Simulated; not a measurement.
# Stark coefficients of the band gap in a hypothetical 1T-PtSTe monolayer

I want to know how far a gate could shift the gap of a 1T-PtSTe monolayer, a hypothetical free sheet with sulphur on one face and tellurium on the other. Four computed gaps in a normal field should fix the Stark coefficients. A fifth, at 0.3 V/Å, I keep aside as a check on whether the same law still holds beyond the fitted range.

## The law for the gap

With $e>0$, a field $F$ along $z$ adds $eFz$ to an electron's energy. Here $F$ is the field in the vacuum outside. Inside, the induced charge weakens it, and I describe this by one factor $\varepsilon_{\rm eff}$ for both band edges. That is crude in a sheet three atomic planes thick, where the local field varies from plane to plane. The atoms are held at their zero-field places, so only electrons screen.

Perturbation theory to second order then gives

$$E_g=E_0+\frac{eF}{\varepsilon_{\rm eff}}(z_c-z_v)+\frac{e^2F^2}{\varepsilon_{\rm eff}^2}\left[\sum_{m\ne c}\frac{|z_{mc}|^2}{E_c-E_m}-\sum_{m\ne v}\frac{|z_{mv}|^2}{E_v-E_m}\right],$$

where $z_c$ and $z_v$ are the centres of the conduction and valence edge states. A normal field conserves the in-plane wave vector, so each sum runs over states at the wave vector of its own edge. States on the far side of the gap push an edge outward and widen the gap; states beyond the edge on its own side narrow it. The quadratic term can therefore have either sign.

I write this as $E_g=E_0+aF+bF^2$ and divide by $F$ to get a straight line:

$$Y=\frac{E_g-E_0}{F}=a+bF.$$

A mirror plane or an inversion centre would make the gap even in $F$ and force $a=0$. The two different faces remove that restriction.

| quantity | symbol | value | unit | origin |
| --- | --- | --- | --- | --- |
| gap without field | $E_0$ | 0.8200 | eV | computed [1] |
| withheld field, as in the vacuum outside | $F^*$ | 0.3 | V/Å | setting of the series |
| distance between the outermost atomic planes | $t$ | 2.642 | Å | computed [1] |

[1] Computed: unnamed code, plane-wave DFT, PBEsol-D3(BJ), built-in PAW.

## Fitting the four gaps

Fitted rows; u = F less its mean, w = Y less its mean; the sums of the last two columns are S_xx and S_xy (computed: unnamed code, plane-wave DFT, PBEsol-D3(BJ), built-in PAW):

| E_g (eV) | F (V/Å) | Y (e Å) | u | w | u² | u·w |
| --- | --- | --- | --- | --- | --- | --- |
| 0.8253 | −0.05 | −0.106 | −0.125 | −0.0005 | 0.015625 | 0.00006250 |
| 0.8147 | 0.05 | −0.106 | −0.025 | −0.0005 | 0.000625 | 0.00001250 |
| 0.8095 | 0.10 | −0.105 | 0.025 | 0.0005 | 0.000625 | 0.00001250 |
| 0.7990 | 0.20 | −0.105 | 0.125 | 0.0005 | 0.015625 | 0.00006250 |
| sum | 0.30 | −0.422 |  |  | 0.032500 | 0.00015000 |
| mean | 0.075 | −0.1055 |  |  |  |  |

The slope is

$$b=\frac{S_{xy}}{S_{xx}}=\frac{1.5000\times10^{-4}}{0.032500}=0.00462\ e\,\text{Å}^2/\text{V},$$

and the intercept, from the means $\bar X$ of $F$ and $\bar Y$ of $Y$, is

$$a=\bar Y-b\bar X=-0.1055-0.00462\times0.075=-0.1058\ e\,\text{Å}.$$

Residuals of the line, Y less (intercept + slope × F) (arithmetic):

| F | Y | line | residual |
| --- | --- | --- | --- |
| −0.05 | −0.106 | −0.1060 | 0.0000 |
| 0.05 | −0.106 | −0.1056 | −0.0004 |
| 0.10 | −0.105 | −0.1053 | 0.0003 |
| 0.20 | −0.105 | −0.1049 | −0.0001 |

For the scatter I take the residuals $r_i$ from the printed $a$ and $b$, before rounding them to the four decimals of the table. I sum their squares, divide by $n-2=2$ and take the root:

$$s=\sqrt{\frac{\sum r_i^2}{n-2}}=4.0\times10^{-4}\ e\,\text{Å}.$$

Before reading anything into $b$, I try a line without it. Starting from $E_0$ with slope $-0.105\ e\,\text{Å}$, it misses none of the four gaps by more than 0.00005 eV, half a unit in their last digit. The data fix $a$ to about one per cent, but they do not establish that $b$ differs from zero. Its positive sign needs no explanation.

## What the linear term says

The negative $a$ places the centre of the conduction edge state at lower $z$ than that of the valence edge state. Their effective separation, as a share of the distance between the outer atomic planes, is

$$\frac{|a|}{t}=\frac{0.1058}{2.642}=0.040.$$

This is the screened distance. If $\varepsilon_{\rm eff}$ lies between 5 and 10, a rough guess for such a sheet, the bare centres are some 0.5 to 1 Å apart. The small coefficient therefore does not require the two states to sit on the same plane.

For a gate, with $1\ \text{V/nm}=0.1\ \text{V/Å}$, the tuning at small field is

$$\frac{dE_g}{dF}=-0.1058\times0.1\times10^3=-10.6\ \text{meV per V/nm}.$$

## Extrapolating to the withheld field

At $F^*=0.3$ V/Å the two terms give

$$E^*=E_0+F^*(a+bF^*)=0.8200+0.3000\times(-0.1058+0.00462\times0.3000)=0.789\ \text{eV}.$$

The linear term alone gives

$$E^*_{\rm lin}=E_0+aF^*=0.8200-0.1058\times0.3000=0.788\ \text{eV}.$$

Since $F^*$ lies outside the fitted range, an error in the slope is magnified. The standard error of $Y$ there is

$$\sigma_{\rm pred}=s\sqrt{1+\frac1n+\frac{(F^*-\bar X)^2}{S_{xx}}}=4.0\times10^{-4}\sqrt{1+\frac14+\frac{0.2250^2}{0.032500}}=6.7\times10^{-4}\ e\,\text{Å}.$$

Multiplied by $F^*$, this is about 0.2 meV in the gap. It is only nominal, because the formula assumes equal, independent errors in $Y$, whereas division by $F$ magnifies rounding at small fields and all rows share $E_0$.

| quantity | estimate | reference | unit | estimate less reference |
| --- | --- | --- | --- | --- |
| gap at 0.3 V/Å, two terms | 0.789 | 0.789 (a) | eV | 0 |
| the same, linear term alone | 0.788 | 0.789 (a) | eV | −0.0010 |

(a) Full calculation of the withheld field, by the program, plane-wave DFT, PBEsol-D3(BJ), built-in PAW.

## What the agreement says about PtSTe

The two-term estimate matches the full calculation to the printed digit; the linear term alone falls one unit in that digit below it. This does not establish the quadratic term, which contributes only about 0.4 meV at this field: a change of $a$ within its uncertainty of about one per cent would also close the difference. The check supports $a$ and leaves $b$ undecided.

Within this calculation, which reads the gap along the symmetry lines of the Brillouin zone, the gap responds almost linearly up to 0.3 V/Å, with no sign that a state of different centre has taken over either edge. Such a takeover would put a kink in the gap, and the law would fail beyond it. The near-absence of curvature does not prove that the edge states are rigid, since the widening and narrowing terms may cancel.

The reference comes from the same method as the fitted gaps, so it tests the law and not the physics left out of both. The semilocal functional makes the gap itself too small; the shift should be more trustworthy. I am more wary of the missing spin-orbit coupling. Platinum and tellurium are heavy, and the coupling can change the orbital make-up of the valence edge. Because $a$ is a small difference between two centres, even a modest shift of one could change it appreciably; that is an argument, not a computed result.

For a gate the effect is weak: 0.3 V/Å, already a very strong field for a device, narrows the computed gap by only about 0.03 eV.

Wall times in the study that this comes from, which may hold more runs than are used here (PBEsol-D3(BJ), TePtS, 3 atoms, k-mesh 12×12×1, cutoff 420 eV), all on 2 threads of Intel Xeon Platinum 8259CL at 2.50GHz (Skylake/Cascade Lake), shared host:

| run | runs | wall time |
| --- | --- | --- |
| SCF, bands and DOS | 2 | 35 to 39 s each |
| SCF and bands | 4 | 14 to 15 s each |
